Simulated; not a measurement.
# Si on V(100): change of the work function, part 2 of 5

How does Si on the top site change the work function of V(100) as the layer fills?

Plane-wave DFT, PBE, built-in PAW (the session's first sound run).

So far, work function, upper face (eV): step 2 (the clean slab) 3.71.

## (3) The covered slab, k-mesh 4×4×1, coverage 0.111 ML

System of this step: V45Si (Si/V(100)). The cell holds 46 atoms: 45 V and 1 Si. Its edges and angles: a = 9.060 Å, b = 9.060 Å, c = 26.548 Å, α = 90.0°, β = 90.0°, γ = 90.0°. Vacuum lies along c.

The clean slab as it ended is repeated in the plane and the adsorbate is set on one face; the cell's size fixes the coverage, and the k-mesh shrinks with it to keep the sampling density about even. Adsorbate and upper layers relax, since the dipole depends on the height.

The input, input.yaml:

```yaml
crystal:
  lattice:
    - [9.06, 0.0, 0.0]
    - [0.0, 9.06, 0.0]
    - [0.0, 0.0, 26.5476224253]
  atoms:
    - { symbol: V, position: [0.0, 0.0, 0.3390134098] }
    - { symbol: V, position: [0.1666666667, 0.1666666667, 0.3958923264] }
    - { symbol: V, position: [0.0, 0.0, 0.4510953671] }
    - { symbol: V, position: [0.1666666667, 0.1666666667, 0.508567297] }
    - { symbol: V, position: [0.0, 0.0, 0.55657046] }
    - { symbol: V, position: [0.0, 0.3333333333, 0.3390134098] }
    - { symbol: V, position: [0.1666666667, 0.5, 0.3958923264] }
    - { symbol: V, position: [0.0, 0.3333333333, 0.4510953671] }
    - { symbol: V, position: [0.1666666667, 0.5, 0.508567297] }
    - { symbol: V, position: [0.0, 0.3333333333, 0.55657046] }
    - { symbol: V, position: [0.0, 0.6666666667, 0.3390134098] }
    - { symbol: V, position: [0.1666666667, 0.8333333333, 0.3958923264] }
    - { symbol: V, position: [0.0, 0.6666666667, 0.4510953671] }
    - { symbol: V, position: [0.1666666667, 0.8333333333, 0.508567297] }
    - { symbol: V, position: [0.0, 0.6666666667, 0.55657046] }
    - { symbol: V, position: [0.3333333333, 0.0, 0.3390134098] }
    - { symbol: V, position: [0.5, 0.1666666667, 0.3958923264] }
    - { symbol: V, position: [0.3333333333, 0.0, 0.4510953671] }
    - { symbol: V, position: [0.5, 0.1666666667, 0.508567297] }
    - { symbol: V, position: [0.3333333333, 0.0, 0.55657046] }
    - { symbol: V, position: [0.3333333333, 0.3333333333, 0.3390134098] }
    - { symbol: V, position: [0.5, 0.5, 0.3958923264] }
    - { symbol: V, position: [0.3333333333, 0.3333333333, 0.4510953671] }
    - { symbol: V, position: [0.5, 0.5, 0.508567297] }
    - { symbol: V, position: [0.3333333333, 0.3333333333, 0.55657046] }
    - { symbol: V, position: [0.3333333333, 0.6666666667, 0.3390134098] }
    - { symbol: V, position: [0.5, 0.8333333333, 0.3958923264] }
    - { symbol: V, position: [0.3333333333, 0.6666666667, 0.4510953671] }
    - { symbol: V, position: [0.5, 0.8333333333, 0.508567297] }
    - { symbol: V, position: [0.3333333333, 0.6666666667, 0.55657046] }
    - { symbol: V, position: [0.6666666667, 0.0, 0.3390134098] }
    - { symbol: V, position: [0.8333333333, 0.1666666667, 0.3958923264] }
    - { symbol: V, position: [0.6666666667, 0.0, 0.4510953671] }
    - { symbol: V, position: [0.8333333333, 0.1666666667, 0.508567297] }
    - { symbol: V, position: [0.6666666667, 0.0, 0.55657046] }
    - { symbol: V, position: [0.6666666667, 0.3333333333, 0.3390134098] }
    - { symbol: V, position: [0.8333333333, 0.5, 0.3958923264] }
    - { symbol: V, position: [0.6666666667, 0.3333333333, 0.4510953671] }
    - { symbol: V, position: [0.8333333333, 0.5, 0.508567297] }
    - { symbol: V, position: [0.6666666667, 0.3333333333, 0.55657046] }
    - { symbol: V, position: [0.6666666667, 0.6666666667, 0.3390134098] }
    - { symbol: V, position: [0.8333333333, 0.8333333333, 0.3958923264] }
    - { symbol: V, position: [0.6666666667, 0.6666666667, 0.4510953671] }
    - { symbol: V, position: [0.8333333333, 0.8333333333, 0.508567297] }
    - { symbol: V, position: [0.6666666667, 0.6666666667, 0.55657046] }
    - { symbol: Si, position: [0.0, 0.0, 0.6609865902] }
kpoints:
  mp_grid: { grid: [4, 4, 1] }
hamiltonian:
  xc: pbe
scf:
  occupations: { method: fermi_dirac, width: 0.1 }
  convergence: { dr2_threshold: 1.0e-08 }
efield:
  axis: 3
  dipole_correction: true
  ramp_position: 0.97
  ramp_width: 0.06
relax:
  f_tol: 0.02
  max_steps: 60
  constraints:
    - { sites: [0, 1, 5, 6, 10, 11, 15, 16, 20, 21, 25, 26, 30, 31, 35, 36, 40, 41] }
output:
  bader: true
  write_potential: true
  write_density: true
  volumetric_format: npy
```

Run with:

```sh
dft run input.yaml --threads 4 --pin off --max-ram 12288MiB --backend cpu --events-out ev --progress --plain --runs-dir out
```

Numbers of over 12 decimals in the logs are rounded to 6 here.

Log:

```text
[...]
Crystal: 46 atoms, lattice volume = 2179.124 Å³
Basis set: ecut = 420 eV, 42589 PW (Γ), exchange–correlation on 128×128×360 points (8 copies of the dense FFT grid, shifted against one another)
Bands: 354, of which v1, the nominal top of the filled ones, is band 295 counted from 1 (294 counted from 0)
Symmetry: 8 space group operations
[...]
k-points: 6 of 16
[...]
SCF iter   1: F=—  HF=-131667.899608 eV  |F-HF|=—  |Δ(HF+E_count)|=         —  Δρ=1.63e-2  dr2=5.73e1  ethr=1.77e-3  p=0.013 e·Å  D=1.07e-3 V/Å  ΔV_dip=-0.03 eV  dr2_dipole=1.97e1  V_vac-E_F(+/−)=3.89/3.92 eV  ⟨swp⟩=10.7  Hψ=9535  notcnv=0
[...]
SCF iter  12: F=-131667.137755 eV  HF=-131667.137755 eV  |F-HF|=1.41e-8  |Δ(HF+E_count)|=   1.02e-7  Δρ=3.25e-7  dr2=3.97e-9  ethr=1.70e-12  p=-0.179 e·Å  D=-1.49e-2 V/Å  ΔV_dip=0.40 eV  dr2_dipole=1.01e-10  V_vac-E_F(+/−)=4.24/3.84 eV  ⟨swp⟩=11.3  Hψ=14077  notcnv=0
SCF 1 converged in 12 iterations: F = -131667.137755 eV  dr2 = 3.97e-9
[...]
relax step   1: F+E_penalty+E_count = -131667.13775478 eV  Δ(F+E_penalty+E_count) = +0.000e0 eV  max|allowed force component| = 1.911e0 eV/Å  Δτ_max = 0.0000 Å  (12 SCF iters, accepted)
[...]
SCF iter  11: F=-131667.581080 eV  HF=-131667.581080 eV  |F-HF|=1.57e-8  |Δ(HF+E_count)|=   3.80e-8  Δρ=2.43e-7  dr2=1.84e-9  ethr=1.70e-12  p=-0.187 e·Å  D=-1.55e-2 V/Å  ΔV_dip=0.41 eV  dr2_dipole=1.91e-15  V_vac-E_F(+/−)=4.25/3.84 eV  ⟨swp⟩=10.5  Hψ=13825  notcnv=0
SCF 2 converged in 11 iterations: F = -131667.581080 eV  dr2 = 1.84e-9
[...]
relax step   2: F+E_penalty+E_count = -131667.58107975 eV  Δ(F+E_penalty+E_count) = -4.433e-1 eV  max|allowed force component| = 1.541e0 eV/Å  Δτ_max = 0.1948 Å  (11 SCF iters, accepted)
[...]
SCF iter   1: F=—  HF=-131668.128844 eV  |F-HF|=—  |Δ(HF+E_count)|=         —  Δρ=6.85e-3  dr2=4.48e0  ethr=6.63e-4  p=-0.187 e·Å  D=-1.55e-2 V/Å  ΔV_dip=0.41 eV  dr2_dipole=6.41e-1  V_vac-E_F(+/−)=4.26/3.85 eV  ⟨swp⟩=2.0  Hψ=6346  notcnv=0
[...]
eigensolver tolerance schedule calibrated: the retry pair's looser diagonalisation under-reported the residual by θ = 0.13 (0.19/decade); ethr = c·dr2/N_el runs at the constant in force after the calibration composes with the one it found (an armed cap, an earlier calibration), c = 2.7e-2
[...]
SCF iter   2: F=—  HF=-131667.940684 eV  |F-HF|=—  |Δ(HF+E_count)|=   1.88e-1  Δρ=3.31e-3  dr2=4.62e-1  ethr=2.07e-4  p=-0.199 e·Å  D=-1.66e-2 V/Å  ΔV_dip=0.44 eV  dr2_dipole=1.69e-2  V_vac-E_F(+/−)=4.28/3.84 eV  ⟨swp⟩=3.0  Hψ=4652  notcnv=0
[...]
SCF iter  11: F=-131667.890767 eV  HF=-131667.890767 eV  |F-HF|=1.95e-8  |Δ(HF+E_count)|=   4.20e-8  Δρ=3.51e-7  dr2=4.07e-9  ethr=1.00e-12  p=-0.182 e·Å  D=-1.51e-2 V/Å  ΔV_dip=0.40 eV  dr2_dipole=4.01e-12  V_vac-E_F(+/−)=4.24/3.84 eV  ⟨swp⟩=11.2  Hψ=14185  notcnv=0
SCF 3 converged in 11 iterations: F = -131667.890767 eV  dr2 = 4.07e-9
[...]
relax step   3: F+E_penalty+E_count = -131667.89076725 eV  Δ(F+E_penalty+E_count) = -3.097e-1 eV  max|allowed force component| = 5.791e-1 eV/Å  Δτ_max = 0.1949 Å  (11 SCF iters, accepted)
[...]
relax step   4: F+E_penalty+E_count = -131668.03847021 eV  Δ(F+E_penalty+E_count) = -1.477e-1 eV  max|allowed force component| = 2.647e-1 eV/Å  Δτ_max = 0.1951 Å  (11 SCF iters, accepted)
[...]
relax step   5: F+E_penalty+E_count = -131668.11320611 eV  Δ(F+E_penalty+E_count) = -7.474e-2 eV  max|allowed force component| = 1.665e-1 eV/Å  Δτ_max = 0.0868 Å  (11 SCF iters, accepted)
[...]
relax step   6: F+E_penalty+E_count = -131668.13140269 eV  Δ(F+E_penalty+E_count) = -1.820e-2 eV  max|allowed force component| = 3.844e-1 eV/Å  Δτ_max = 0.1386 Å  (11 SCF iters, accepted)
[...]
relax step   7: F+E_penalty+E_count = -131668.14774675 eV  Δ(F+E_penalty+E_count) = -1.634e-2 eV  max|allowed force component| = 9.293e-2 eV/Å  Δτ_max = 0.0440 Å  (10 SCF iters, accepted)
SCF iter   1: F=—  HF=-131668.149560 eV  |F-HF|=—  |Δ(HF+E_count)|=         —  Δρ=7.86e-4  dr2=5.12e-2  ethr=8.32e-5  p=-0.193 e·Å  D=-1.60e-2 V/Å  ΔV_dip=0.43 eV  dr2_dipole=5.90e-6  V_vac-E_F(+/−)=4.27/3.84 eV  ⟨swp⟩=2.0  Hψ=3345  notcnv=0
[...]
SCF iter   9: F=-131668.149586 eV  HF=-131668.149586 eV  |F-HF|=7.65e-9  |Δ(HF+E_count)|=   1.45e-8  Δρ=1.89e-7  dr2=1.75e-9  ethr=1.70e-12  p=-0.196 e·Å  D=-1.63e-2 V/Å  ΔV_dip=0.43 eV  dr2_dipole=8.49e-11  V_vac-E_F(+/−)=4.27/3.84 eV  ⟨swp⟩=10.0  Hψ=13126  notcnv=0
SCF 8 converged in 9 iterations: F = -131668.149586 eV  dr2 = 1.75e-9
relax step   8: F+E_penalty+E_count = -131668.14958563 eV  Δ(F+E_penalty+E_count) = -1.839e-3 eV  max|allowed force component| = 1.031e-2 eV/Å  Δτ_max = 0.0076 Å  (9 SCF iters, accepted)
NSCF: frozen V_eff on 6 k-points
[...]
SCF converged after 9 iterations
Free energy (F): -131668.149586 eV
[...]
Internal energy: -131665.897902 eV  (E = F + TS)
E sigma→0 (E₀):  -131667.023744 eV
Entropy (-TS):   -2.251683 eV (-48.950 meV/atom)
Fermi energy:    1.954495 eV
Dipole field:    D = -0.016288 V/Å  (p = -0.196151 e·Å, saw-weighted, corrected)
Work function:   Φ+ = 4.2701 eV   Φ− = 3.8376 eV
[...]
--- Forces (eV/Å), atoms counted from 1 ---
  atom   1  V      0.00000000     0.00000000     1.12855580
  atom   2  V      0.04483378     0.04483378    -1.28317453
  atom   3  V     -0.00000000     0.00000000     0.00073824
  atom   4  V      0.00169898     0.00169898    -0.00486306
  atom   5  V     -0.00000000     0.00000000    -0.00609282
  atom   6  V      0.00000000     0.03341244     1.16213703
  atom   7  V     -0.04823353     0.00000000    -1.07239699
  atom   8  V      0.00000000    -0.00040489    -0.00080891
  atom   9  V     -0.00563593     0.00000000    -0.00281061
  atom  10  V      0.00000000    -0.00047882    -0.00016444
  atom  11  V      0.00000000    -0.03341244     1.16213703
  atom  12  V      0.04483378    -0.04483378    -1.28317453
  atom  13  V      0.00000000     0.00040489    -0.00080891
  atom  14  V      0.00169898    -0.00169898    -0.00486306
  atom  15  V      0.00000000     0.00047882    -0.00016444
  atom  16  V      0.03341244     0.00000000     1.16213703
  atom  17  V      0.00000000    -0.04823353    -1.07239699
  atom  18  V     -0.00040489     0.00000000    -0.00080891
  atom  19  V      0.00000000    -0.00563593    -0.00281061
  atom  20  V     -0.00047882     0.00000000    -0.00016444
  atom  21  V     -0.02553714    -0.02553714     1.22139303
  atom  22  V     -0.00000000     0.00000000    -1.22266599
  atom  23  V     -0.00088965    -0.00088965    -0.00070358
  atom  24  V      0.00000000     0.00000000     0.00442437
  atom  25  V     -0.00287761    -0.00287761     0.00257869
  atom  26  V     -0.02553714     0.02553714     1.22139303
  atom  27  V      0.00000000     0.04823353    -1.07239699
  atom  28  V     -0.00088965     0.00088965    -0.00070358
  atom  29  V      0.00000000     0.00563593    -0.00281061
  atom  30  V     -0.00287761     0.00287761     0.00257869
  atom  31  V     -0.03341244     0.00000000     1.16213703
  atom  32  V     -0.04483378     0.04483378    -1.28317453
  atom  33  V      0.00040489     0.00000000    -0.00080891
  atom  34  V     -0.00169898     0.00169898    -0.00486306
  atom  35  V      0.00047882     0.00000000    -0.00016444
  atom  36  V      0.02553714    -0.02553714     1.22139303
  atom  37  V      0.04823353     0.00000000    -1.07239699
  atom  38  V      0.00088965    -0.00088965    -0.00070358
  atom  39  V      0.00563593     0.00000000    -0.00281061
  atom  40  V      0.00287761    -0.00287761     0.00257869
  atom  41  V      0.02553714     0.02553714     1.22139303
  atom  42  V     -0.04483378    -0.04483378    -1.28317453
  atom  43  V      0.00088965     0.00088965    -0.00070358
  atom  44  V     -0.00169898    -0.00169898    -0.00486306
  atom  45  V      0.00287761     0.00287761     0.00257869
  atom  46  Si    -0.00000000     0.00000000     0.01031414
  max |Σ_I F_I| component: 2.03e-5 eV/Å
--- Band table (eV; the first three rows and the last of 6) ---
  k-point 0: bands = [... 291 lower, 1.9106, 1.9133, 1.9604, 2.0386, 2.0447, 2.0447, 2.0910, 2.0924, ... 55 higher]
  k-point 1: bands = [... 291 lower, 1.8670, 1.8836, 1.9063, 1.9664, 1.9845, 2.0185, 2.0333, 2.0743, ... 55 higher]
  k-point 2: bands = [... 291 lower, 1.7858, 1.7988, 1.8251, 1.8458, 1.8485, 1.8755, 2.0043, 2.0565, ... 55 higher]
  k-point 5: bands = [... 291 lower, 1.9277, 1.9470, 1.9554, 1.9554, 2.0206, 2.0628, 2.0628, 2.1464, ... 55 higher]
--- Relaxed structure (8 steps of the walk, 8 accepted, 0 SCFs on fresh bases) ---
  F+E_penalty+E_count = -131668.14958563 eV   max|allowed force component| = 1.031e-2 eV/Å
  atoms:
    - { symbol: V, position: [0.0, 0.0, 0.339013] }
    - { symbol: V, position: [0.166667, 0.166667, 0.395892] }
    - { symbol: V, position: [0, 0.0, 0.448322] }
    - { symbol: V, position: [0.169624, 0.169624, 0.505377] }
    - { symbol: V, position: [0, 0.0, 0.557300] }
    - { symbol: V, position: [0.0, 0.333333, 0.339013] }
    - { symbol: V, position: [0.166667, 0.500000, 0.395892] }
    - { symbol: V, position: [0, 0.336118, 0.451737] }
    - { symbol: V, position: [0.164397, 0.500000, 0.511371] }
    - { symbol: V, position: [0, 0.290827, 0.562491] }
    - { symbol: V, position: [0.0, 0.6666666667, 0.339013] }
    - { symbol: V, position: [0.166667, 0.833333, 0.395892] }
    - { symbol: V, position: [0, 0.663882, 0.451737] }
    - { symbol: V, position: [0.169624, 0.830376, 0.505377] }
    - { symbol: V, position: [0, 0.709173, 0.562491] }
    - { symbol: V, position: [0.333333, 0.0, 0.339013] }
    - { symbol: V, position: [0.500000, 0.166667, 0.395892] }
    - { symbol: V, position: [0.336118, 0, 0.451737] }
    - { symbol: V, position: [0.500000, 0.164397, 0.511371] }
    - { symbol: V, position: [0.290827, 0, 0.562491] }
    - { symbol: V, position: [0.333333, 0.333333, 0.339013] }
    - { symbol: V, position: [0.500000, 0.500000, 0.395892] }
    - { symbol: V, position: [0.334516, 0.334516, 0.451118] }
    - { symbol: V, position: [0.500000, 0.500000, 0.508384] }
    - { symbol: V, position: [0.328840, 0.328840, 0.555674] }
    - { symbol: V, position: [0.333333, 0.6666666667, 0.339013] }
    - { symbol: V, position: [0.500000, 0.833333, 0.395892] }
    - { symbol: V, position: [0.334516, 0.665484, 0.451118] }
    - { symbol: V, position: [0.500000, 0.835603, 0.511371] }
    - { symbol: V, position: [0.328840, 0.671160, 0.555674] }
    - { symbol: V, position: [0.6666666667, 0.0, 0.339013] }
    - { symbol: V, position: [0.833333, 0.166667, 0.395892] }
    - { symbol: V, position: [0.663882, 0, 0.451737] }
    - { symbol: V, position: [0.830376, 0.169624, 0.505377] }
    - { symbol: V, position: [0.709173, 0, 0.562491] }
    - { symbol: V, position: [0.6666666667, 0.333333, 0.339013] }
    - { symbol: V, position: [0.833333, 0.500000, 0.395892] }
    - { symbol: V, position: [0.665484, 0.334516, 0.451118] }
    - { symbol: V, position: [0.835603, 0.500000, 0.511371] }
    - { symbol: V, position: [0.671160, 0.328840, 0.555674] }
    - { symbol: V, position: [0.6666666667, 0.6666666667, 0.339013] }
    - { symbol: V, position: [0.833333, 0.833333, 0.395892] }
    - { symbol: V, position: [0.665484, 0.665484, 0.451118] }
    - { symbol: V, position: [0.830376, 0.830376, 0.505377] }
    - { symbol: V, position: [0.671160, 0.671160, 0.555674] }
    - { symbol: Si, position: [0, 0.0, 0.642879] }
--- Bader charges: 46 sites ---
  site symbol  charge [e]  shift [e]
     0      V     -0.0813     0.0000
     1      V      0.0213     0.0004
     2      V      0.0870     0.0008
     3      V     -0.0194     0.0011
     4      V     -0.0158     0.0033
     5      V     -0.0810     0.0001
     6      V      0.0113     0.0007
     7      V      0.1193     0.0010
     8      V      0.0706     0.0006
     9      V      0.0620     0.0003
    10      V     -0.0810     0.0001
    11      V      0.0213     0.0004
    12      V      0.1193     0.0010
    13      V     -0.0194     0.0011
    14      V      0.0619     0.0003
    15      V     -0.0810     0.0001
    16      V      0.0112     0.0007
    17      V      0.1194     0.0010
    18      V      0.0706     0.0006
    19      V      0.0619     0.0003
    20      V     -0.0793     0.0002
    21      V      0.0075     0.0004
    22      V      0.1500     0.0012
    23      V      0.0454     0.0010
    24      V     -0.1424     0.0002
    25      V     -0.0793     0.0002
    26      V      0.0113     0.0007
    27      V      0.1500     0.0012
    28      V      0.0706     0.0006
    29      V     -0.1424     0.0002
    30      V     -0.0810     0.0001
    31      V      0.0213     0.0004
    32      V      0.1193     0.0010
    33      V     -0.0194     0.0011
    34      V      0.0620     0.0003
    35      V     -0.0793     0.0002
    36      V      0.0113     0.0007
    37      V      0.1500     0.0012
    38      V      0.0706     0.0006
    39      V     -0.1424     0.0002
    40      V     -0.0793     0.0002
    41      V      0.0213     0.0004
    42      V      0.1500     0.0012
    43      V     -0.0194     0.0011
    44      V     -0.1424     0.0002
    45     Si     -0.4925     0.0022
  estimated error of the sums over rays = 8.5e-4 e
```

Elapsed: 32 min, on 4 threads of Arm Neoverse V2, shared host; peak memory 7.9 GiB.

Relaxation path:

```tsv
step	energy less that of the first step (eV)	largest force component (eV/Å)
1	0.0000	1.9112
2	-0.4433	1.5409
3	-0.7530	0.5791
4	-0.9007	0.2647
5	-0.9755	0.1665
6	-0.9936	0.3844
7	-1.0100	0.0929
8	-1.0118	0.0103
```

Forces are held to the 8 operations that the run works with; a distortion that breaks them can't arise in this run.

The atoms that moved most (Å):

```tsv
atom	dx	dy	dz	length
Si46	0.000	0.000	-0.481	0.481
V10	0.000	-0.385	0.157	0.416
V20	-0.385	0.000	0.157	0.416
V15	0.000	0.385	0.157	0.416
V35	0.385	0.000	0.157	0.416
V44	-0.027	-0.027	-0.085	0.093
V34	-0.027	0.027	-0.085	0.093
V14	0.027	-0.027	-0.085	0.093
```

This step gave:

```yaml
energy_at_zero_smearing: -131667.0237 eV
work_function_upper_face: 4.270 eV
work_function_lower_face: 3.838 eV
dipole_along_the_normal: -0.1962 e·Å
step_between_the_vacuum_levels: 0.4324 eV
```

Running mean over 1.51 Å of the planar mean; the ramp of the sawtooth is left out. Electron's electrostatic potential energy less the Fermi level against z:

```tsv
z (Å)	electron's electrostatic potential energy less the Fermi level (eV)
3.5	3.84
4.0	3.84
4.5	3.83
5.0	3.83
5.5	3.81
6.0	3.75
6.5	3.59
7.0	3.14
7.5	1.86
8.0	-1.26
8.5	-4.91
9.0	-7.42
9.5	-7.87
10.0	-7.83
10.5	-7.91
11.0	-8.11
11.5	-8.14
12.0	-7.97
12.5	-7.77
13.0	-7.79
13.5	-8.33
14.0	-8.92
14.5	-8.77
15.0	-7.00
15.5	-3.62
16.0	-0.198
16.5	1.78
17.0	2.33
17.5	2.84
18.0	3.51
18.5	4.00
19.0	4.19
19.5	4.24
20.0	4.26
20.5	4.27
21.0	4.27
21.5	4.27
22.0	4.27
22.5	4.27
23.0	4.27
```

The relaxation took 8 steps and lowered the energy by 1.0 eV; the largest force on the free atoms ends at 0.010 eV/Å.

The covered face has 4.27 eV, +0.56 eV against the clean one; the bare back face has moved by +0.00 eV, a measure of how thin the slab is.

[end of part 2 of 5]

[Logs are printed without paths, hosts, clocks, repeated set-up lines and the standing remarks that a program may print on its own settings, such as how far it seeks lower states.]

[Hosts, paths, dates, database ids (printed as entryN), source tags and the programs' standing remarks are cut or masked in the printed files.]

[Maps of the electrostatic potential energy from the program leave out the sawtooth potential of an applied field or a dipole correction, so their vacuum need not be flat; planar profiles and work functions include it.]
